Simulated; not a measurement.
```cif
data_taru2
_symmetry_space_group_name_H-M 'Fd-3m:1'
_symmetry_Int_Tables_number 227
_cell_length_a 7.2043
_cell_length_b 7.2043
_cell_length_c 7.2043
_cell_angle_alpha 90.000
_cell_angle_beta 90.000
_cell_angle_gamma 90.000
_cell_volume 373.91
loop_
_atom_site_label
_atom_site_type_symbol
_atom_site_symmetry_multiplicity
_atom_site_Wyckoff_symbol
_atom_site_fract_x
_atom_site_fract_y
_atom_site_fract_z
_atom_site_occupancy
Ta1 Ta 8 b 0.25000 0.75000 0.25000 1
Ru1 Ru 16 c 0.37500 0.12500 0.37500 1
_calc_subject 'TaRu2: relaxing a made-up structure'
_calc_method 'DFT, PBE, plane-wave PAW, files of the set soft_1, scalar-relativistic, no spin, cell and ions relaxed at zero pressure; PAW set soft_1'
_calc_program 'unnamed code'
_calc_settings 'cutoff 420 eV, 7×7×7 k-mesh, Fermi-Dirac occupations, smearing width 0.05 eV, PAW set soft 1'
_calc_cost '1 run, 8.2 s in all on 4 threads of Arm Neoverse V1, shared host (the runs of this entry)'
_calc_notes 'Spin-orbit coupling is left out, which can matter for elements this heavy. The runs have no spin, and magnetism wasn’t tested.'
_calc_space_group_relaxed 'Fd-3m'
_calc_conventional_cell 'a = 7.204, b = 7.204, c = 7.204 Å; α = 90.0°, β = 90.0°, γ = 90.0°'
_calc_volume_per_atom '15.58 Å³ (guess 14.43)'
```

[Logs are printed without paths, hosts, clocks, repeated set-up lines and the standing remarks that a program may print on its own settings, such as how far it seeks lower states.]

[Hosts, paths, dates, database ids (printed as entryN), source tags and the programs' standing remarks are cut or masked in the printed files.]
